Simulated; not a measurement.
# Calculated records

**B2MoRu2N2: relaxing a made-up structure**

The structure is orthorhombic, space group Immm (No. 71). The conventional cell has a = 2.580 Å, b = 3.686 Å, c = 14.059 Å, α = 90.00°, β = 90.00°, γ = 90.00°. Ru has 5 B at 2.18 to 2.38 Å and 2 N at 2.41 Å nearest. Nearest to Mo lie 8 N at 2.58 Å and 2 Mo at 2.58 Å and 4 B at 2.75 Å. Nearest to N lie 2 B at 1.51 Å and 2 Ru at 2.41 Å and 4 Mo at 2.58 Å. B has 2 N at 1.51 Å and 5 Ru at 2.18 to 2.38 Å and 2 B at 2.58 Å and 2 Mo at 2.75 Å nearest. Farther neighbours and most contacts between anions are not listed.

* method: DFT, PBEsol, plane-wave PAW, files of the set soft_1, scalar-relativistic, no spin, cell and ions relaxed at zero pressure; PAW set soft_1 (and 1 further level or step)
* program: unnamed code
* settings of one run: cutoff 420 eV, 12×12×12 k-mesh, Fermi-Dirac occupations, smearing width 0.05 eV, PAW set soft 1
* cost: 2 runs, 2.7 min in all on 4 threads of Arm Neoverse V1, shared host (the runs of this entry)
* notes: Bands cross the Fermi level, so it is a metal or semimetal at this level. The runs have no spin, and magnetism wasn’t tested.
* space group, relaxed: Immm
* conventional cell: a = 2.580, b = 3.686, c = 14.059 Å; α = 90.0°, β = 90.0°, γ = 90.0°
* volume per atom: 9.55 Å³ (guess 9.79)

B2MoRu2N2 relaxes to Immm with a = 2.580, b = 3.686 and c = 14.059 Å. The guessed volume was 2 % too large.

[Hosts, paths, dates, database ids (printed as entryN), source tags and the programs' standing remarks are cut or masked in the printed files.]
